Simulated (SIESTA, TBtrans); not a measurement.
# Green-function transport: 1 layer of Pt in Li(100), on the host's in-plane sites, first of a series

Aim: the trend of the conductance over a series that starts from 1 layer of Pt in Li(100), on the host's in-plane sites. The current runs along the third cell vector; the first and last atoms are layers of the leads.

Main program and level: SIESTA 5.4.2 and TBtrans 5.4.2; PBE, numerical atomic orbitals (DZP), PseudoDojo norm-conserving files converted to PSML; Green functions with half-infinite leads, in the first sound run; inputs show where later runs differ.

Most raw output is cut from this account.

### Step 1. The starting structure

The cell holds 14 atoms: 13 Li and 1 Pt. Cell: a = 3.440 Å, b = 3.440 Å, c = 23.682 Å, α = 90.0°, β = 90.0°, γ = 90.0°. Regions: left electrode layer, 4 atoms (4 Li); scattering region, 6 atoms (5 Li and 1 Pt); right electrode layer, 4 atoms (4 Li). The structure's axis is c.

As a file:

```xyz
14
Lattice="3.4400 0.0000 0.0000 0.0000 3.4400 0.0000 0.0000 0.0000 23.6819" Properties=species:S:1:pos:R:3 pbc="T T T"
Li    0.0000    0.0000    0.8600
Li    1.7200    1.7200    2.5800
Li    0.0000    0.0000    4.3000
Li    1.7200    1.7200    6.0200
Li    0.0000    0.0000    7.7400
Li    1.7200    1.7200    9.4600
Pt    0.0000    0.0000   10.9809
Li    1.7200    1.7200   12.5019
Li    0.0000    0.0000   14.2219
Li    1.7200    1.7200   15.9419
Li    0.0000    0.0000   17.6619
Li    1.7200    1.7200   19.3819
Li    0.0000    0.0000   21.1019
Li    1.7200    1.7200   22.8219
```

### Step 2. One principal layer of the lead

The half-infinite leads enter through self-energies, which come from the Hamiltonian of one bulk principal layer. This run also gives the lead's Fermi level, to which the junction is matched.

File ELEC.fdf:

```
SystemLabel ELEC
NumberOfAtoms 4
NumberOfSpecies 2
%block ChemicalSpeciesLabel
  1 3 Li
  2 78 Pt
%endblock ChemicalSpeciesLabel
LatticeConstant 1.0 Ang
%block LatticeVectors
  3.440000 0.000000 0.000000
  0.000000 3.440000 0.000000
  0.000000 0.000000 6.880000
%endblock LatticeVectors
AtomicCoordinatesFormat Ang
%block AtomicCoordinatesAndAtomicSpecies
  0.000000 0.000000 0.860000 1
  1.720000 1.720000 2.580000 1
  0.000000 0.000000 4.300000 1
  1.720000 1.720000 6.020000 1
%endblock AtomicCoordinatesAndAtomicSpecies
XC.Functional GGA
XC.Authors PBE
PAO.BasisSize DZP
PAO.EnergyShift 0.01 Ry
PAO.SplitNorm 0.15
Mesh.Cutoff 300 Ry
ElectronicTemperature 300 K
Spin non-polarized
MaxSCFIterations 200
SCF.MustConverge true
SCF.DM.Tolerance 0.0001
SCF.H.Tolerance 0.001 eV
SCF.Mixer.Method Pulay
SCF.Mixer.Weight 0.05
SCF.Mixer.History 10
WriteMullikenPop 1
PAO.Polarization.NonPerturbative true
%block kgrid.MonkhorstPack
  8 0 0 0.0
  0 8 0 0.0
  0 0 14 0.0
%endblock kgrid.MonkhorstPack
Diag.ParallelOverK true
TS.HS.Save true
TS.DE.Save true
```

Launch:

```console
OMP_NUM_THREADS=1 mpirun -n 4 siesta ELEC.fdf > s0.lead.out
```

Run time: 6.6 s. Hardware: 4 MPI ranks of Arm Neoverse N1, shared host; peak memory 0.7 GiB.

This step gave:

* free energy: -783.4289 eV
* Fermi energy: -6.041 eV
* orbitals: 24
* largest coupling past the next principal layer: 0.002195 eV

SIESTA lists orbital radii in bohr. The longest on the lead's atoms, 8.99 bohr, is 4.76 Å, so two such orbitals overlap up to 9.51 Å; the nearest atoms of layers two apart are 8.94 Å apart. The projectors of the pseudopotentials let the Hamiltonian reach a little farther than the overlap.

A principal layer may touch only the next one. The stored Hamiltonian's elements past the next layer are 0.0022 eV at most, small enough to leave out.

### Step 3. Self-consistent junction, 0 V, 14 atoms, case layers 1

This step: PBE, numerical atomic orbitals (DZP), PseudoDojo norm-conserving files converted to PSML; periodic run of the junction (SIESTA 5.4.2).

The junction runs as a periodic cell, and its Hamiltonian is saved for the transmission.

File DEV.fdf:

```
SystemLabel DEV
NumberOfAtoms 14
NumberOfSpecies 2
%block ChemicalSpeciesLabel
  1 3 Li
  2 78 Pt
%endblock ChemicalSpeciesLabel
LatticeConstant 1.0 Ang
%block LatticeVectors
  3.440000 0.000000 0.000000
  0.000000 3.440000 0.000000
  0.000000 0.000000 23.681888
%endblock LatticeVectors
AtomicCoordinatesFormat Ang
%block AtomicCoordinatesAndAtomicSpecies
  0.000000 0.000000 0.860000 1
  1.720000 1.720000 2.580000 1
  0.000000 0.000000 4.300000 1
  1.720000 1.720000 6.020000 1
  0.000000 0.000000 7.740000 1
  1.720000 1.720000 9.460000 1
  0.000000 0.000000 10.980944 2
  1.720000 1.720000 12.501888 1
  0.000000 0.000000 14.221888 1
  1.720000 1.720000 15.941888 1
  0.000000 0.000000 17.661888 1
  1.720000 1.720000 19.381888 1
  0.000000 0.000000 21.101888 1
  1.720000 1.720000 22.821888 1
%endblock AtomicCoordinatesAndAtomicSpecies
XC.Functional GGA
XC.Authors PBE
PAO.BasisSize DZP
PAO.EnergyShift 0.01 Ry
PAO.SplitNorm 0.15
Mesh.Cutoff 300 Ry
ElectronicTemperature 300 K
Spin non-polarized
MaxSCFIterations 200
SCF.MustConverge true
SCF.DM.Tolerance 0.0001
SCF.H.Tolerance 0.001 eV
SCF.Mixer.Method Pulay
SCF.Mixer.Weight 0.05
SCF.Mixer.History 10
WriteMullikenPop 1
PAO.Polarization.NonPerturbative true
%block kgrid.MonkhorstPack
  8 0 0 0.0
  0 8 0 0.0
  0 0 2 0.0
%endblock kgrid.MonkhorstPack
%block TS.Elecs
  Left
  Right
%endblock TS.Elecs
%block TS.Elec.Left
  HS ELEC.TSHS
  DM-init bulk
  chemical-potential Left
  semi-inf-direction -A3
  electrode-position 1
  bulk true
  Eta 0.0001 eV
  Out-of-core true
  tbt.Out-of-core false
%endblock TS.Elec.Left
%block TS.Elec.Right
  HS ELEC.TSHS
  DM-init bulk
  chemical-potential Right
  semi-inf-direction +A3
  electrode-position end -1
  bulk true
  Eta 0.0001 eV
  Out-of-core true
  tbt.Out-of-core false
%endblock TS.Elec.Right
%block TS.ChemPots
  Left
  Right
%endblock TS.ChemPots
%block TS.ChemPot.Left
  mu V/2
  contour.eq
    begin
      C-Left
      T-Left
    end
%endblock TS.ChemPot.Left
%block TS.Contour.C-Left
  part circle
  from -120.0 eV + V/2 to -10 kT + V/2
  points 40
  method g-legendre
%endblock TS.Contour.C-Left
%block TS.Contour.T-Left
  part tail
  from prev to inf
  points 10
  method g-fermi
%endblock TS.Contour.T-Left
%block TS.ChemPot.Right
  mu -V/2
  contour.eq
    begin
      C-Right
      T-Right
    end
%endblock TS.ChemPot.Right
%block TS.Contour.C-Right
  part circle
  from -120.0 eV - V/2 to -10 kT - V/2
  points 40
  method g-legendre
%endblock TS.Contour.C-Right
%block TS.Contour.T-Right
  part tail
  from prev to inf
  points 10
  method g-fermi
%endblock TS.Contour.T-Right
TS.Elecs.Neglect.Principal true
TS.Contours.Eq.Pole 2.5 eV
%block TS.Contours.nEq
  neq
%endblock TS.Contours.nEq
%block TS.Contour.nEq.neq
  part line
  from -|V|/2 - 5 kT to |V|/2 + 5 kT
  delta 0.02 eV
  method mid-rule
%endblock TS.Contour.nEq.neq
Diag.ParallelOverK true
SaveElectrostaticPotential true
DM.UseSaveDM true
SolutionMethod diagon
TS.HS.Save true
```

Launch:

```console
OMP_NUM_THREADS=1 mpirun -n 4 siesta DEV.fdf > s0.scf0.out
```

Run time: 82 s. Hardware: 4 MPI ranks; peak memory 0.86 GiB.

This step gave:

```yaml
free_energy: -6099.1275 eV
fermi_energy: -5.971 eV
orbitals: 97
lead_step: 0.01558 eV
```

This run is periodic; the leads' self-energies come in only at the next step. Counted from each run's Fermi level, the end layer's on-site energies lie 0.016 eV from those of the bulk electrode, a small step on average.

### Step 4. T(E) at 0 V, 14 atoms, case layers 1

This step: PBE, numerical atomic orbitals (DZP), PseudoDojo norm-conserving files converted to PSML; Hamiltonian of the periodic cell between leads' self-energies (TBtrans 5.4.2).

With the Hamiltonian fixed, the transmission follows on an energy grid along the real axis; no further self-consistency is needed.

File TBT.fdf:

```
TS.Voltage 0 eV
TBT.HS DEV.TSHS
%block TBT.k
  14 0 0 0.0
  0 14 0 0.0
  0 0 1 0.0
%endblock TBT.k
%block TBT.Contour.line
  from -1.02 eV to 1.02 eV
  delta 0.04 eV
  method mid-rule
%endblock TBT.Contour.line
TBT.T.Bulk true
TBT.DOS.Gf true
TBT.T.Eig 0
TBT.Elecs.Eta 0.0001 eV
%include DEV.fdf
```

Launch:

```console
OMP_NUM_THREADS=1 mpirun -n 4 tbtrans TBT.fdf > s0.tbt0.out
```

Elapsed: 8 s, on 4 MPI ranks; peak memory 0.17 GiB.

This step gave:

| Item | Value |
| --- | --- |
| transmission at the Fermi level | 0.6541 |
| open channels of the lead | 1.229 |
| conductance | 0.6573 G₀ |
| conductance per area | 4.30e14 S/m² |
| thermopower | -3.027 μV/K |

One spin. The transmission by energy, zero at the Fermi level:

energy (eV), transmission and a bar from the least value:
```
   -1.000      0.336 
   -0.920      0.383 ###
   -0.880      0.410 #####
   -0.800      0.459 ########
   -0.720      0.506 ############
   -0.640      0.551 ###############
   -0.600      0.574 ################
   -0.520      0.610 ###################
   -0.440      0.626 ####################
   -0.360      0.618 ###################
   -0.320      0.613 ###################
   -0.240      0.625 ####################
   -0.160      0.636 #####################
   -0.120      0.640 #####################
   -0.040      0.648 #####################
    0.000      0.654 ######################
    0.040      0.661 ######################
    0.120      0.739 ############################
    0.160      0.770 ##############################
    0.200      0.773 ##############################
    0.240      0.769 ##############################
    0.320      0.748 ############################
    0.360      0.742 ############################
    0.440      0.726 ###########################
    0.520      0.707 #########################
    0.600      0.709 ##########################
    0.640      0.703 #########################
    0.720      0.701 #########################
    0.800      0.685 ########################
    0.880      0.664 #######################
    0.920      0.652 ######################
    1.000      0.642 #####################
```

At the mean Fermi level; k in fractions of b1, b2. Transmission by k, the first 40 of 100 rows:

```csv
k1,k2,weight,t
-0.4286,0,0.0102,0.7188
-0.3571,0,0.0102,0.7404
-0.2857,0,0.0102,0.9236
-0.2143,0,0.0102,0.9918
-0.1429,0,0.0102,0.9973
-0.07143,0,0.0102,0.9795
0,0,0.005102,0.9693
0.5,0,0.005102,1.053
-0.4286,0.07143,0.0102,0.6385
-0.3571,0.07143,0.0102,0.6637
-0.2857,0.07143,0.0102,0.8752
-0.2143,0.07143,0.0102,0.9753
-0.1429,0.07143,0.0102,0.9999
-0.07143,0.07143,0.0102,0.9888
0,0.07143,0.0102,0.9795
0.07143,0.07143,0.0102,0.9888
0.1429,0.07143,0.0102,0.9999
0.2143,0.07143,0.0102,0.9753
0.2857,0.07143,0.0102,0.8752
0.3571,0.07143,0.0102,0.6637
0.4286,0.07143,0.0102,0.6385
0.5,0.07143,0.0102,1.028
-0.4286,0.1429,0.0102,0.4736
-0.3571,0.1429,0.0102,0.4878
-0.2857,0.1429,0.0102,0.7246
-0.2143,0.1429,0.0102,0.8962
-0.1429,0.1429,0.0102,0.9813
-0.07143,0.1429,0.0102,0.9999
0,0.1429,0.0102,0.9973
0.07143,0.1429,0.0102,0.9999
0.1429,0.1429,0.0102,0.9813
0.2143,0.1429,0.0102,0.8962
0.2857,0.1429,0.0102,0.7246
0.3571,0.1429,0.0102,0.4878
0.4286,0.1429,0.0102,0.4736
0.5,0.1429,0.0102,0.9964
-0.4286,0.2143,0.0102,0.342
-0.3571,0.2143,0.0102,0.3325
-0.2857,0.2143,0.0102,0.5255
-0.2143,0.2143,0.0102,0.7342
```

Mulliken DOS an atom, one spin over height of the atomic layer and energy from the Fermi level.

Ten even steps from '0' (0.051 states/eV) to '9' (0.600 states/eV), each cell a mean:
```
101022
201032
201033
201033
201033
202032
202032
203033
205033
209133
205033
203023
103022
103022
103012
105012
106012
106012
105012
105012
105011
106011
```
Columns: height of the atomic layer (Å) from 7.74 to 15.9 (not evenly spaced); rows upwards: energy from the Fermi level (eV) from -1 to 1.

One spin. Open channels of the lead against energy, zero at the Fermi level:

```csv
energy (eV),open channels of the lead
-1.000,0.903
-0.960,0.903
-0.880,0.903
-0.840,0.903
-0.800,0.943
-0.720,0.984
-0.680,0.984
-0.640,0.984
-0.560,0.984
-0.520,1.03
-0.440,1.03
-0.400,1.05
-0.360,1.09
-0.280,1.11
-0.240,1.15
-0.200,1.15
-0.120,1.19
-0.080,1.19
-0.040,1.23
0.000,1.23
0.040,1.23
0.080,1.23
0.120,1.23
0.200,1.31
0.240,1.31
0.280,1.30
0.360,1.26
0.400,1.32
0.440,1.28
0.520,1.22
0.560,1.22
0.640,1.26
0.680,1.18
0.720,1.18
0.800,1.24
0.840,1.20
0.880,1.20
0.960,1.04
1.000,1.04
```

One spin; device region. The density of states, device by energy, zero at the Fermi level; read off at these points:

```csv
energy (eV),"density of states, device (states/eV)"
-1.000,0.939
-0.960,0.910
-0.880,0.909
-0.840,0.907
-0.800,0.921
-0.720,0.956
-0.680,0.969
-0.640,0.981
-0.600,1.03
-0.560,0.990
-0.520,0.991
-0.440,0.927
-0.400,0.879
-0.360,0.855
-0.280,0.879
-0.240,0.916
-0.200,0.925
-0.120,0.952
-0.080,0.962
-0.040,1.00
0.000,1.04
0.040,1.11
0.080,1.29
0.120,1.58
0.200,1.31
0.240,1.22
0.280,1.16
0.360,1.06
0.400,1.03
0.440,0.995
0.520,0.946
0.560,0.958
0.640,0.988
0.680,0.957
0.720,0.964
0.800,0.963
0.840,0.918
0.880,0.887
0.960,0.777
1.000,0.791
```

The conductance is 0.657 G0. By hand: With G0 = 2e²/h = 77.48 µS, G = 0.657 × 77.48 µS = 50.9 µS, a resistance of 19.6 kΩ a cell. Per area that is a resistance of 0.00232 Ω µm², or 1.08 fΩ m² once the contact resistance of the lead's 1.225 channels (thermal mean) is taken off.

### Step 5. Self-consistent junction, 0 V, 14 atoms, case layers 2

This step: PBE, numerical atomic orbitals (DZP), PseudoDojo norm-conserving files converted to PSML; periodic run of the junction (SIESTA 5.4.2).

System of this step: 2 layers of Pt in Li(100), on the host's in-plane sites. The cell holds 14 atoms: 12 Li and 2 Pt. Its edges and angles: a = 3.440 Å, b = 3.440 Å, c = 23.284 Å, α = 90.0°, β = 90.0°, γ = 90.0°. Regions: left electrode layer, 4 atoms (4 Li); scattering region, 6 atoms (4 Li and 2 Pt); right electrode layer, 4 atoms (4 Li). The structure's axis is c.

Changed here: layers 2.

Edit DEV.fdf of step 3 so:

```diff
@@ -11,3 +11,3 @@
   0.000000 3.440000 0.000000
-  0.000000 0.000000 23.681888
+  0.000000 0.000000 23.283776
 %endblock LatticeVectors
@@ -22,9 +22,9 @@
   0.000000 0.000000 10.980944 2
-  1.720000 1.720000 12.501888 1
-  0.000000 0.000000 14.221888 1
-  1.720000 1.720000 15.941888 1
-  0.000000 0.000000 17.661888 1
-  1.720000 1.720000 19.381888 1
-  0.000000 0.000000 21.101888 1
-  1.720000 1.720000 22.821888 1
+  1.720000 1.720000 12.302832 2
+  0.000000 0.000000 13.823776 1
+  1.720000 1.720000 15.543776 1
+  0.000000 0.000000 17.263776 1
+  1.720000 1.720000 18.983776 1
+  0.000000 0.000000 20.703776 1
+  1.720000 1.720000 22.423776 1
 %endblock AtomicCoordinatesAndAtomicSpecies
```

Launch:

```console
OMP_NUM_THREADS=1 mpirun -n 4 siesta DEV.fdf > s1.scf0.out
```

Wall time 3 min (4 MPI ranks); peak memory 0.87 GiB.

Counted from each run's Fermi level, the end layer's on-site energies lie 0.0098 eV from those of the bulk electrode, a small step on average.

### Step 6. T(E) at 0 V, 14 atoms, case layers 2

This step: PBE, numerical atomic orbitals (DZP), PseudoDojo norm-conserving files converted to PSML; Hamiltonian of the periodic cell between leads' self-energies (TBtrans 5.4.2).

TBT.fdf is that of step 4.

Launch:

```console
OMP_NUM_THREADS=1 mpirun -n 4 tbtrans TBT.fdf > s1.tbt0.out
```

Run time: 9 s. Hardware: 4 MPI ranks; peak memory 0.18 GiB.

One spin. Table of transmission by energy, zero at the Fermi level:

energy (eV), transmission and a bar from the least value:
```
   -1.000      0.491 ##############
   -0.960      0.508 ###############
   -0.920      0.511 ###############
   -0.880      0.502 ###############
   -0.840      0.443 #########
   -0.800      0.376 ###
   -0.760      0.436 #########
   -0.720      0.433 ########
   -0.680      0.390 #####
   -0.640      0.363 ##
   -0.560      0.428 ########
   -0.520      0.469 ############
   -0.440      0.563 ####################
   -0.400      0.554 ###################
   -0.360      0.560 ####################
   -0.280      0.502 ###############
   -0.240      0.497 ##############
   -0.200      0.468 ############
   -0.120      0.399 #####
   -0.080      0.373 ###
   -0.040      0.339 
    0.000      0.415 #######
    0.040      0.456 ##########
    0.080      0.492 ##############
    0.120      0.527 #################
    0.200      0.602 ########################
    0.240      0.634 ##########################
    0.280      0.656 ############################
    0.320      0.673 ##############################
    0.360      0.671 ##############################
    0.400      0.666 #############################
    0.440      0.657 #############################
    0.520      0.628 ##########################
    0.560      0.639 ###########################
    0.640      0.632 ##########################
    0.680      0.617 #########################
    0.720      0.620 #########################
    0.800      0.618 #########################
    0.840      0.614 #########################
    0.880      0.609 ########################
    0.960      0.586 ######################
    1.000      0.584 ######################
```

The conductance is 0.411 G0, 0.63 times that of the case layers 1. Per area that is a resistance of 0.00371 Ω µm², or 2.47 fΩ m² once the contact resistance of the lead's 1.225 channels (thermal mean) is taken off.

### Step 7. Self-consistent junction, 0 V, 16 atoms, case layers 3

This step: PBE, numerical atomic orbitals (DZP), PseudoDojo norm-conserving files converted to PSML; periodic run of the junction (SIESTA 5.4.2).

System of this step: 3 layers of Pt in Li(100), on the host's in-plane sites. The cell holds 16 atoms: 13 Li and 3 Pt. Its edges and angles: a = 3.440 Å, b = 3.440 Å, c = 26.326 Å, α = 90.0°, β = 90.0°, γ = 90.0°. Regions: left electrode layer, 4 atoms (4 Li); scattering region, 8 atoms (5 Li and 3 Pt); right electrode layer, 4 atoms (4 Li). The structure's axis is c.

Changed here: layers 3.

Edit DEV.fdf of step 5 so:

```diff
@@ -1,3 +1,3 @@
 SystemLabel DEV
-NumberOfAtoms 14
+NumberOfAtoms 16
 NumberOfSpecies 2
@@ -11,3 +11,3 @@
   0.000000 3.440000 0.000000
-  0.000000 0.000000 23.283776
+  0.000000 0.000000 26.325664
 %endblock LatticeVectors
@@ -23,8 +23,10 @@
   1.720000 1.720000 12.302832 2
-  0.000000 0.000000 13.823776 1
-  1.720000 1.720000 15.543776 1
-  0.000000 0.000000 17.263776 1
-  1.720000 1.720000 18.983776 1
-  0.000000 0.000000 20.703776 1
-  1.720000 1.720000 22.423776 1
+  0.000000 0.000000 13.624720 2
+  1.720000 1.720000 15.145664 1
+  0.000000 0.000000 16.865664 1
+  1.720000 1.720000 18.585664 1
+  0.000000 0.000000 20.305664 1
+  1.720000 1.720000 22.025664 1
+  0.000000 0.000000 23.745664 1
+  1.720000 1.720000 25.465664 1
 %endblock AtomicCoordinatesAndAtomicSpecies
```

Launch:

```console
OMP_NUM_THREADS=1 mpirun -n 4 siesta DEV.fdf > s2.scf0.out
```

Wall time 1.7 min (4 MPI ranks); peak memory 0.91 GiB.

Counted from each run's Fermi level, the end layer's on-site energies lie 9.4e-4 eV from those of the bulk electrode, a small step on average. The largest force on an atom between the electrode layers is 1.1 eV/Å, so this geometry lies well off its minimum at this level.

### Step 8. Transmission at zero bias, 16 atoms, case layers 3

This step: PBE, numerical atomic orbitals (DZP), PseudoDojo norm-conserving files converted to PSML; Hamiltonian of the periodic cell between leads' self-energies (TBtrans 5.4.2).

TBT.fdf is that of step 6.

Launch:

```console
OMP_NUM_THREADS=1 mpirun -n 4 tbtrans TBT.fdf > s2.tbt0.out
```

Run time: 10 s. Hardware: 4 MPI ranks; peak memory 0.19 GiB.

One spin. Table of transmission by energy, zero at the Fermi level:

```csv
energy (eV),transmission
-1.000,0.488
-0.960,0.511
-0.880,0.671
-0.840,0.627
-0.800,0.664
-0.720,0.714
-0.680,0.733
-0.640,0.736
-0.560,0.696
-0.520,0.673
-0.440,0.620
-0.400,0.590
-0.360,0.560
-0.280,0.541
-0.240,0.517
-0.200,0.476
-0.120,0.417
-0.080,0.447
-0.040,0.486
0.000,0.542
0.040,0.569
0.080,0.579
0.120,0.599
0.160,0.635
0.200,0.634
0.240,0.619
0.280,0.605
0.360,0.649
0.400,0.649
0.440,0.624
0.520,0.572
0.560,0.591
0.640,0.661
0.680,0.656
0.720,0.675
0.800,0.694
0.840,0.669
0.880,0.658
0.960,0.623
1.000,0.638
```

The conductance is 0.530 G0, 19 % under that of the case layers 1. Per area that is a resistance of 0.00288 Ω µm², or 1.64 fΩ m² once the contact resistance of the lead's 1.225 channels (thermal mean) is taken off.

### Step 9. The junction at zero bias, 16 atoms, case layers 4

This step: PBE, numerical atomic orbitals (DZP), PseudoDojo norm-conserving files converted to PSML; periodic run of the junction (SIESTA 5.4.2).

System of this step: 4 layers of Pt in Li(100), on the host's in-plane sites. The cell holds 16 atoms: 12 Li and 4 Pt. Its edges and angles: a = 3.440 Å, b = 3.440 Å, c = 25.928 Å, α = 90.0°, β = 90.0°, γ = 90.0°. Regions: left electrode layer, 4 atoms (4 Li); scattering region, 8 atoms (4 Li and 4 Pt); right electrode layer, 4 atoms (4 Li). The structure's axis is c.

Changed here: layers 4.

Edit DEV.fdf of step 7 so:

```diff
@@ -11,3 +11,3 @@
   0.000000 3.440000 0.000000
-  0.000000 0.000000 26.325664
+  0.000000 0.000000 25.927552
 %endblock LatticeVectors
@@ -24,9 +24,9 @@
   0.000000 0.000000 13.624720 2
-  1.720000 1.720000 15.145664 1
-  0.000000 0.000000 16.865664 1
-  1.720000 1.720000 18.585664 1
-  0.000000 0.000000 20.305664 1
-  1.720000 1.720000 22.025664 1
-  0.000000 0.000000 23.745664 1
-  1.720000 1.720000 25.465664 1
+  1.720000 1.720000 14.946608 2
+  0.000000 0.000000 16.467552 1
+  1.720000 1.720000 18.187552 1
+  0.000000 0.000000 19.907552 1
+  1.720000 1.720000 21.627552 1
+  0.000000 0.000000 23.347552 1
+  1.720000 1.720000 25.067552 1
 %endblock AtomicCoordinatesAndAtomicSpecies
```

Launch:

```console
OMP_NUM_THREADS=1 mpirun -n 4 siesta DEV.fdf > s3.scf0.out
```

Wall time 3 min (4 MPI ranks); peak memory 0.91 GiB.

Counted from each run's Fermi level, the end layer's on-site energies lie 0.0044 eV from those of the bulk electrode, a small step on average. The largest force on an atom between the electrode layers is 1.4 eV/Å, so this geometry lies well off its minimum at this level.

[end of part 1 of 2]

[Logs are printed without paths, hosts, clocks, repeated set-up lines and the standing remarks that a program may print on its own settings, such as how far it seeks lower states.]

[Hosts, paths, dates, database ids (printed as entryN), source tags and the programs' standing remarks are cut or masked in the printed files.]
